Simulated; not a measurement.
Rows from a G0W0 calculation on BP (honeycomb multilayer) (G0W0 on PBE, plane waves, PAW; 6×6×1 mesh, 168 empty bands, screening to 36 eV), in eV. Spin-orbit coupling is left out.

```csv
row,Σx,Σc,Vxc,Z
A,-6.84,-3.12,-10.39,0.68
B,-8.63,-2.72,-11.83,0.67
C,-14.08,1.45,-12.69,0.67
D,-7.19,-3.27,-10.93,0.66
E,-13.56,0.91,-12.76,0.67
F,-7.67,-2.87,-11.04,0.67
```

**Question.** Which rows are filled states and which are empty ones, and how can one tell?

Filled: C and E. Empty: A, B, D and F. The sign of Σc tells: for a filled state bare exchange, which holds its interaction with itself, lies below Vxc (Σx − Vxc is -0.8 eV or lower here) and screening gives part back as a positive Σc. For an empty state Σx lies above Vxc (+3.2 eV or more) and the Coulomb hole leaves Σc negative.

Run time: 32 s on 4 threads of Arm Neoverse V2, shared host (G0W0, PBE, BP, 6 atoms, k-mesh 6×6×1, cutoff 420 eV, 168 empty bands, screening cutoff 36 eV, contour deformation).

[Paths, hosts, dates, memory and timing lines, banners, echoed tables and standing remarks are left out of the program output.]

[Logs are printed without paths, hosts, clocks, repeated set-up lines and the standing remarks that a program may print on its own settings, such as how far it seeks lower states.]

[Runs of the session that timed out or met a known fault of the program may be left out.]

[Cells called generated may have been cut or substituted from an entry of the Crystallography Open Database or the Materials Project.]

[Hosts, paths, dates, database ids (printed as entryN), source tags and the programs' standing remarks are cut or masked in the printed files.]
